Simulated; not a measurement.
# 3-layer 1T-SnO2 (AA) in a perpendicular field, part 2 of 4

Aim: how the 3-layer 1T-SnO2 (AA) screens a field along its normal, and what the field does to its bands. A positive field points along +c.

Plane-wave DFT, PBE-D4, built-in PAW (the session's first sound run).

So far. Step 2 (Relaxing the slab): The lattice constant a goes from 3.220 to 3.214 Å.

## 3. Single point, field 0, start network

A sawtooth potential applies the field, turning back in the middle of the vacuum. With the dipole correction the typed value is the field outside the slab. The induced dipole is small, so the SCF threshold is tight.

The cell differs from the one that the last finished run ended in (c 53.367 → 29.130 Å).

Input file input.yaml:

```yaml
crystal:
  lattice:
    - [3.2142496997, 0.0, 0.0]
    - [-1.6071248499, 2.7836218941, 0.0]
    - [0.0, 0.0, 29.1302968556]
  atoms:
    - { symbol: O, position: [0.6666666667, 0.3333333333, 0.3089566867] }
    - { symbol: Sn, position: [0.0, 0.0, 0.3437686084] }
    - { symbol: O, position: [0.3333333333, 0.6666666667, 0.3784620128] }
    - { symbol: O, position: [0.6666666667, 0.3333333333, 0.4653328187] }
    - { symbol: Sn, position: [0.0, 0.0, 0.5] }
    - { symbol: O, position: [0.3333333333, 0.6666666667, 0.5346671813] }
    - { symbol: O, position: [0.6666666667, 0.3333333333, 0.6215379872] }
    - { symbol: Sn, position: [0.0, 0.0, 0.6562313916] }
    - { symbol: O, position: [0.3333333333, 0.6666666667, 0.6910433133] }
kpoints:
  mp_grid: { grid: [18, 18, 1] }
  band_path:
    path: [[0, 0, 0], [0.5, 0, 0], [0.33333333, 0.33333333, 0], [0, 0, 0]]
    npoints: 16
hamiltonian:
  xc: pbe
  dispersion: d4
scf:
  occupations: { method: fermi_dirac, width: 0.02585 }
  convergence: { dr2_threshold: 1.0e-10 }
efield:
  axis: 3
  dipole_correction: true
  ramp_position: 0.97
  ramp_width: 0.06
  amplitude: 0
output:
  dos: { projected: true, e_range: [-6, 5] }
  bader: true
  write_potential: true
  write_density: true
  volumetric_format: npy
  elf: true
```

Run with:

```
$ dft run input.yaml --threads 4 --pin off --max-ram 6144MiB --backend cpu --events-out ev --progress --plain --runs-dir out
```

Numbers of over 12 decimals in the logs are rounded to 6 here.

Log:

```text
[...]
Crystal: 9 atoms, lattice volume = 260.636 Å³
Basis set: ecut = 420 eV, 5173 PW (Γ)
Bands: 48, of which v1, the nominal top of the filled ones, is band 39 counted from 1 (38 counted from 0)
Symmetry: 6 space group operations
k-points: 37 of 324 (time reversal used)
[...]
SCF iter   1: F=—  HF=-21477.307478 eV  |F-HF|=—  |Δ(HF+E_count)|=         —  Δρ=1.25e-3  dr2=3.18e-3  ethr=1.77e-3  p=-0.000 e·Å  D=-2.15e-14 V/Å  ΔV_dip=0.00 eV  dr2_dipole=7.29e-8  V_vac-E_F(+/−)=7.06/7.06 eV  ⟨swp⟩=9.5  Hψ=8884  notcnv=0
efield: sawtooth ramp at fractional position 0.9700 (set: `efield.ramp_position`, or a place that a band, a saddle search or an elastic batch's reference lends), width 0.0600; the density the first Hamiltonian is built on has a dipole p = -0.000 e·Å; the dipole correction subtracts the counter field D = -2.15e-14 V/Å, which shifts the + side's vacuum level by +0.00 eV against the − side's; the planar-averaged density in the ramp window peaks in size at 1.1e-6 e/Å³
[...]
SCF iter   2: F=—  HF=-21477.309891 eV  |F-HF|=—  |Δ(HF+E_count)|=   2.41e-3  Δρ=7.55e-4  dr2=7.94e-4  ethr=4.07e-6  p=-0.000 e·Å  D=-7.95e-5 V/Å  ΔV_dip=0.00 eV  dr2_dipole=8.93e-8  V_vac-E_F(+/−)=7.10/7.10 eV  ⟨swp⟩=3.4  Hψ=4950  notcnv=0  defer=115
[...]
SCF iter  11: F=-21477.310214 eV  HF=-21477.310214 eV  |F-HF|=0.00e0  |Δ(HF+E_count)|=  2.33e-10  Δρ=2.09e-7  dr2=8.47e-11  ethr=1.00e-12  p=0.000 e·Å  D=4.40e-9 V/Å  ΔV_dip=-0.00 eV  dr2_dipole=2.47e-13  V_vac-E_F(+/−)=7.10/7.10 eV  ⟨swp⟩=12.6  Hψ=8038  notcnv=0
SCF 1 converged in 11 iterations: F = -21477.310214 eV  dr2 = 8.47e-11
[...]
NSCF: frozen V_eff on 49 k-points
efield: sawtooth ramp at fractional position 0.9700 (kept from the solve that this one continues, or follows in the run), width 0.0600; the density the first Hamiltonian is built on has a dipole p = 0.000 e·Å; the dipole correction subtracts the counter field D = 4.40e-9 V/Å, which shifts the + side's vacuum level by -0.00 eV against the − side's; the planar-averaged density in the ramp window peaks in size at 2.9e-6 e/Å³
[...]
SCF converged after 11 iterations
Free energy (F): -21477.310214 eV
[...]
Internal energy: -21477.310214 eV  (E = F + TS)
E sigma→0 (E₀):  -21477.310214 eV
Fermi energy:    0.052934 eV
Dipole field:    D = -0.000001 V/Å  (p = -0.000001 e·Å, saw-weighted, corrected)
Work function:   Φ+ = 7.0967 eV   Φ− = 7.0967 eV
Levels:          The Fermi level and band energies are counted from a zero that moves with the ramp; work functions are not
[...]
--- Band table (eV; the first three rows and the last of 37) ---
  k-point 0: bands = [... 35 lower, -1.8933, -1.8933, -1.7992, -1.2755, 1.0736, 1.6020, 2.1591, 4.5579, ... 5 higher]
  k-point 1: bands = [... 35 lower, -1.8446, -1.8213, -1.6204, -1.2226, 1.2694, 1.7494, 2.2691, 4.6676, ... 5 higher]
  k-point 2: bands = [... 35 lower, -1.7560, -1.7365, -1.4636, -1.1426, 1.7635, 2.1394, 2.5662, 4.9613, ... 5 higher]
  k-point 36: bands = [... 35 lower, -1.3610, -1.3610, -1.1556, -1.1556, 5.0935, 5.1301, 5.1645, 8.1323, ... 5 higher]
--- Bader charges: 9 sites ---
  site symbol  charge [e]  shift [e]
     0      O     -1.1832     0.0061
     1     Sn      2.3651     0.0122
     2      O     -1.1820     0.0061
     3      O     -1.1825     0.0061
     4     Sn      2.3652     0.0123
     5      O     -1.1825     0.0061
     6      O     -1.1820     0.0061
     7     Sn      2.3651     0.0122
     8      O     -1.1832     0.0061
  estimated error of the sums over rays = 3.9e-4 e
```

The job ended after 29 s (4 threads of AMD EPYC 9R14 (Zen 4), shared host; peak memory 0.95 GiB).

This step gave:

```yaml
gap_on_the_k_mesh: 2.150 eV
dipole_along_the_normal: -8.37e-7 e·Å
gap_along_the_path: 2.147 eV
smallest_direct_gap_along_the_path: 2.349 eV
ionisation_energy_upper_face: 8.224 eV
electron_affinity_upper_face: 6.076 eV
gap_the_smaller_of_path_and_mesh: 2.147 eV
```

Running mean over a fixed 2.8 Å (it still follows the layers) of the planar mean; the ramp of the sawtooth is left out. Electron's electrostatic potential energy less the Fermi level against z:

```
z (Å)  electron's electrostatic potential energy less the Fermi level (eV)
    4                                                                 7.10
    5                                                                 7.10
    6                                                                 7.09
    7                                                                 6.82
    8                                                                 2.80
    9                                                                -1.28
   10                                                                -5.42
   11                                                                -1.46
   12                                                                 1.21
   13                                                                0.376
   14                                                                -3.66
   15                                                                -4.32
   16                                                               0.0482
   17                                                                 1.39
   18                                                               -0.940
   19                                                                -5.33
   20                                                                -1.90
   21                                                                 2.10
   22                                                                 6.62
   23                                                                 7.08
   24                                                                 7.10
   25                                                                 7.10
```

The density of states has structure finer than the step of the table below, so its rows give means over 0.25 eV, whole bins alone (the curve runs from -6 to 3.02 eV). Peaks (eV: height): -4.920: 9.47, -2.770: 10.8, -2.550: 10.7, -1.700: 19.2, -1.340: 19.4, -1.260: 22.1, -1.180: 22.0.

Table of density of states by energy, zero at the Fermi level of the run, which the smearing sets inside the gap; means over each step:

energy (eV), density of states (states/eV a cell) and a bar:
```
    -5.75        1.2 ##
    -5.50        2.5 ####
    -5.25        5.9 ##########
    -5.00        7.6 #############
    -4.75        4.7 ########
    -4.50        5.2 #########
    -4.25        6.2 ###########
    -4.00        5.7 ##########
    -3.75        4.6 ########
    -3.50        4.3 #######
    -3.25        4.0 #######
    -3.00        4.3 #######
    -2.75        7.6 #############
    -2.50        7.3 ############
    -2.25        4.9 ########
    -2.00        6.4 ###########
    -1.75       14.9 #########################
    -1.50        9.3 ################
    -1.25       17.7 ##############################
    -1.00        0.2 
    -0.75        0.0 
    -0.50        0.0 
    -0.25        0.0 
     0.00        0.0 
     0.25        0.0 
     0.50        0.0 
     0.75        0.0 
     1.00        0.0 
     1.25        0.1 
     1.50        0.2 
     1.75        0.3 #
     2.00        0.4 #
     2.25        0.6 #
     2.50        0.7 #
     2.75        0.8 #
```

Projected DOS per atom over height of the atomic layer and energy from the Fermi level. Layers: O Sn O O Sn O O Sn O from below.

Ten even steps from '_' (0.00 states/eV) to '@' (2.32 states/eV), each cell a mean:
```
__________________
__________________
__________________
__________________
__________________
__________________
__________________
__________________
__________________
__________________
@@__@@@@__@@@@__@@
@@__%%%%__%%%%__@@
--__--==__==--__--
++__====__====__++
--__--==__==--__--
::__::::__::::__::
::__::::__::::__::
--..----..----..--
::..::::..::::..::
--::----::----::--
......::..::......
__________________
```
Columns: height of the atomic layer (Å) from 9 to 20.1 (not evenly spaced); rows upwards: energy from the Fermi level (eV) from -5.96 to 2.95.

The electronic bands at the labelled points (eV, zero at the Fermi level of the run, which the smearing sets inside the gap):

```
  point  band 36  band 37  band 38  band 39  band 40  band 41  band 42  band 43
      Γ    -1.95    -1.95    -1.85    -1.33     1.02     1.55     2.11     4.50
halfway    -1.64    -1.61    -1.35    -1.16     3.28     3.40     3.55     5.76
      M    -1.56    -1.41    -1.39    -1.36     4.19     4.23     4.28     6.02
halfway    -1.47    -1.40    -1.26    -1.22     4.67     4.68     4.69     6.89
      K    -1.41    -1.41    -1.21    -1.21     5.04     5.08     5.11     8.08
halfway    -1.76    -1.47    -1.24    -1.14     3.74     3.81     3.88     6.32
      Γ    -1.95    -1.95    -1.85    -1.33     1.02     1.55     2.11     4.50
```

Valence density in the ca plane at fractional y = 0.000, with atoms of Sn within 0.2 Å of it. It is the smooth field of the valence electrons, not physical close to the nuclei.

Ten steps, logarithmic in the rise over the least value, from '0' (0 e/Å³) to '9' (14 e/Å³), each cell a mean:
```
00000000000000000000136997310000025898521000
00000000000000000000124554210000113565321000
00000000000000000001122222221000122222221000
00000000000000000001222222221001122222222100
00000000000000000001222222221000122222221100
00000000000000000000123443211000122343221000
00000000000000000000125775310000014677421000
00000000000000000000137997410000025899521000
```
Columns run along c (16.0 Å, from fractional 0.05 to 0.60 of the cell), rows up along a (3.2 Å). Atoms in or near the plane, at fractional coordinates: Sn at (0.34, 0.00), Sn at (0.50, 0.00).

Electrostatic potential energy in the ca plane at fractional y = 0.000, with atoms of Sn within 0.2 Å of it. With pseudopotentials it is smooth inside the atoms' cores, unlike the true potential.

Values in eV, 5 rows by 16 columns, each cell a mean:
```
  7   7   7   7   7   7   6  -4  -1  -9   4   4  -9  -1  -5   5
  7   7   7   7   7   7   7   2  -9  -3   5   6  -3  -9   2   6
  7   7   7   7   7   7   7   4   0   1   6   6   1   0   3   7
  7   7   7   7   7   7   7   1 -12  -7   5   5  -6 -12   0   6
  7   7   7   7   7   7   6  -5   5  -7   3   4  -8   6  -6   5
```
Columns run along c (16.0 Å, from fractional 0.05 to 0.60 of the cell; values clipped at the 3rd and 97th percentile), rows up along a (3.2 Å). Atoms in or near the plane, at fractional coordinates: Sn at (0.34, 0.00), Sn at (0.50, 0.00).

ELF in the ca plane at fractional y = 0.000, with atoms of Sn within 0.2 Å of it. It is the smooth field of the valence electrons, not physical close to the nuclei.

Ten even steps from '0' (0.00) to '9' (0.58), each cell a mean:
```
00000000000000000000232002320000123100331000
00000000000000000012333223331000233323332100
00000000000000000135764334674102675323576300
00000000000000000258996225997103898423799400
00000000000000000247985225896103797323698400
00000000000000000023543333453001454333354200
00000000000000000001233113321000123212321000
00000000000000000000231001320000133000331000
```
Columns run along c (16.0 Å, from fractional 0.05 to 0.60 of the cell), rows up along a (3.2 Å). Atoms in or near the plane, at fractional coordinates: Sn at (0.34, 0.00), Sn at (0.50, 0.00).

The gap is 2.15 eV, with the valence edge 8.22 eV and the conduction edge 6.08 eV under the upper vacuum level.

## 4. Single point, field 0.03 V/Å

Changes to input.yaml since step 3:

```diff
@@ -31,6 +31,4 @@
   ramp_width: 0.06
-  amplitude: 0
+  amplitude: 0.03
 output:
-  dos: { projected: true, e_range: [-6, 5] }
-  bader: true
   write_potential: true
@@ -38,2 +36 @@
   volumetric_format: npy
-  elf: true
```

Log:

```text
[...]
Crystal: 9 atoms, lattice volume = 260.636 Å³
Basis set: ecut = 420 eV, 5173 PW (Γ)
Bands: 48, of which v1, the nominal top of the filled ones, is band 39 counted from 1 (38 counted from 0)
Symmetry: 6 space group operations
k-points: 37 of 324 (time reversal used)
[...]
k-point 0: bands = [... 35 lower, -1.8619, -1.8619, -1.7993, -1.2735, 1.0715, 1.6024, 2.1608, 4.5471, ... 5 higher]
  k-point 1: bands = [... 35 lower, -1.8235, -1.8140, -1.6183, -1.2202, 1.2670, 1.7499, 2.2709, 4.6575, ... 5 higher]
  k-point 2: bands = [... 35 lower, -1.7391, -1.7284, -1.4629, -1.1398, 1.7605, 2.1401, 2.5684, 4.9528, ... 5 higher]
  k-point 36: bands = [... 35 lower, -1.3643, -1.3596, -1.1564, -1.1444, 5.0717, 5.1287, 5.1876, 8.1303, ... 5 higher]
[key lines of the parts left out:]
SCF converged after 14 iterations
Free energy (F): -21477.310415 eV
Fermi energy:    0.054859 eV
Dipole field:    D = 0.009328 V/Å  (p = 0.013435 e·Å, saw-weighted, corrected)
```

Run time: 14 s. Hardware: 4 threads; peak memory 0.91 GiB; 53 s of CPU time.

The dipole is 0.0134 e·Å, and the gap 2.141 eV.

## 5. Atoms held, field -0.03 V/Å

Changes to input.yaml since step 4:

```diff
@@ -31,3 +31,3 @@
   ramp_width: 0.06
-  amplitude: 0.03
+  amplitude: -0.03
 output:
```

Log:

```text
[...]
Crystal: 9 atoms, lattice volume = 260.636 Å³
Basis set: ecut = 420 eV, 5173 PW (Γ)
Bands: 48, of which v1, the nominal top of the filled ones, is band 39 counted from 1 (38 counted from 0)
Symmetry: 6 space group operations
k-points: 37 of 324 (time reversal used)
[...]
k-point 0: bands = [... 35 lower, -1.8619, -1.8619, -1.7993, -1.2735, 1.0715, 1.6024, 2.1608, 4.5471, ... 5 higher]
  k-point 1: bands = [... 35 lower, -1.8235, -1.8140, -1.6183, -1.2202, 1.2670, 1.7499, 2.2709, 4.6575, ... 5 higher]
  k-point 2: bands = [... 35 lower, -1.7391, -1.7284, -1.4629, -1.1398, 1.7605, 2.1401, 2.5684, 4.9528, ... 5 higher]
  k-point 36: bands = [... 35 lower, -1.3643, -1.3596, -1.1564, -1.1444, 5.0717, 5.1287, 5.1876, 8.1303, ... 5 higher]
[key lines of the parts left out:]
SCF converged after 14 iterations
Free energy (F): -21477.310415 eV
Fermi energy:    0.054859 eV
Dipole field:    D = -0.009327 V/Å  (p = -0.013435 e·Å, saw-weighted, corrected)
```

Run time: 14 s. Hardware: 4 threads; peak memory 0.9 GiB; 53 s of CPU time.

The dipole is -0.0134 e·Å, and the gap 2.141 eV.

## 6. Atoms held, field 0.15 V/Å

Changes to input.yaml since step 5:

```diff
@@ -29,5 +29,5 @@
   dipole_correction: true
-  ramp_position: 0.97
-  ramp_width: 0.06
-  amplitude: -0.03
+  ramp_position: 0.9437
+  ramp_width: 0.1126
+  amplitude: 0.15
 output:
```

Log:

```text
[...]
Crystal: 9 atoms, lattice volume = 260.636 Å³
Basis set: ecut = 420 eV, 5173 PW (Γ)
Bands: 48, of which v1, the nominal top of the filled ones, is band 39 counted from 1 (38 counted from 0)
Symmetry: 6 space group operations
k-points: 37 of 324 (time reversal used)
[...]
k-point 0: bands = [... 35 lower, -1.7999, -1.6819, -1.6819, -1.2286, 1.0230, 1.6108, 2.1997, 4.4039, ... 5 higher]
  k-point 1: bands = [... 35 lower, -1.8294, -1.6350, -1.5779, -1.1668, 1.2140, 1.7596, 2.3127, 4.5177, ... 5 higher]
  k-point 2: bands = [... 35 lower, -1.7882, -1.5519, -1.4492, -1.0773, 1.6949, 2.1525, 2.6196, 4.8217, ... 5 higher]
  k-point 36: bands = [... 35 lower, -1.3869, -1.3600, -1.0774, -1.0277, 4.8979, 5.1274, 5.3612, 8.0834, ... 5 higher]
[key lines of the parts left out:]
SCF converged after 14 iterations
Free energy (F): -21477.315252 eV
Fermi energy:    0.087396 eV
Dipole field:    D = 0.046646 V/Å  (p = 0.067187 e·Å, saw-weighted, corrected)
```

Elapsed: 14 s, on 4 threads; peak memory 0.91 GiB; 54 s of CPU time.

The dipole is 0.0672 e·Å, and the gap 1.986 eV.

## 7. Single point, field 0.25 V/Å

Changes to input.yaml since step 6:

```diff
@@ -31,3 +31,3 @@
   ramp_width: 0.1126
-  amplitude: 0.15
+  amplitude: 0.25
 output:
```

Log:

```text
[...]
Crystal: 9 atoms, lattice volume = 260.636 Å³
Basis set: ecut = 420 eV, 5173 PW (Γ)
Bands: 48, of which v1, the nominal top of the filled ones, is band 39 counted from 1 (38 counted from 0)
Symmetry: 6 space group operations
k-points: 37 of 324 (time reversal used)
[...]
k-point 0: bands = [... 35 lower, -1.8013, -1.5285, -1.5285, -1.1545, 0.9440, 1.6211, 2.2662, 4.2565, ... 5 higher]
  k-point 1: bands = [... 35 lower, -1.7563, -1.5161, -1.4823, -1.0807, 1.1291, 1.7708, 2.3837, 4.3710, ... 5 higher]
  k-point 2: bands = [... 35 lower, -1.8016, -1.4295, -1.4002, -0.9815, 1.5958, 2.1640, 2.7033, 4.6767, ... 5 higher]
  k-point 36: bands = [... 35 lower, -1.4023, -1.3568, -0.9642, -0.8919, 4.7459, 5.1263, 5.5112, 8.0058, ... 5 higher]
[key lines of the parts left out:]
SCF converged after 14 iterations
Free energy (F): -21477.324213 eV
Fermi energy:    0.116379 eV
Dipole field:    D = 0.077788 V/Å  (p = 0.112044 e·Å, saw-weighted, corrected)
```

Run time: 14 s. Hardware: 4 threads; peak memory 0.88 GiB.

The dipole is 0.112 e·Å, and the gap 1.762 eV.

## 8. Single point, field -0.25 V/Å

Changes to input.yaml since step 7:

```diff
@@ -31,4 +31,6 @@
   ramp_width: 0.1126
-  amplitude: 0.25
+  amplitude: -0.25
 output:
+  dos: { projected: true, e_range: [-6, 5] }
+  bader: true
   write_potential: true
@@ -36 +38,2 @@
   volumetric_format: npy
+  elf: true
```

Log:

```text
[...]
Crystal: 9 atoms, lattice volume = 260.636 Å³
Basis set: ecut = 420 eV, 5173 PW (Γ)
Bands: 48, of which v1, the nominal top of the filled ones, is band 39 counted from 1 (38 counted from 0)
Symmetry: 6 space group operations
k-points: 37 of 324 (time reversal used)
[...]
--- Bader charges: 9 sites ---
  site symbol  charge [e]  shift [e]
     0      O     -1.1756     0.0061
     1     Sn      2.3653     0.0122
     2      O     -1.1873     0.0061
     3      O     -1.1772     0.0062
     4     Sn      2.3651     0.0123
     5      O     -1.1878     0.0061
     6      O     -1.1767     0.0061
     7     Sn      2.3648     0.0122
     8      O     -1.1907     0.0061
  estimated error of the sums over rays = 5.2e-4 e
[key lines of the parts left out:]
SCF converged after 14 iterations
Free energy (F): -21477.324213 eV
Fermi energy:    0.116379 eV
Dipole field:    D = -0.077788 V/Å  (p = -0.112044 e·Å, saw-weighted, corrected)
```

Elapsed: 31 s, on 4 threads; peak memory 0.94 GiB.

The dipole is -0.112 e·Å, and the gap 1.762 eV.

(Continued in part 3 of 4.)

[Logs are printed without paths, hosts, clocks, repeated set-up lines and the standing remarks that a program may print on its own settings, such as how far it seeks lower states.]

[Hosts, paths, dates, database ids (printed as entryN), source tags and the programs' standing remarks are cut or masked in the printed files.]

[Maps of the electrostatic potential energy from the program leave out the sawtooth potential of an applied field or a dipole correction, so their vacuum need not be flat; planar profiles and work functions include it.]

[The density of states shown here was stored with 400 of the rows of the run's finer table, so its peaks can read low, often by over a quarter, or be missed, and its means over a window can be off by a tenth or more.]
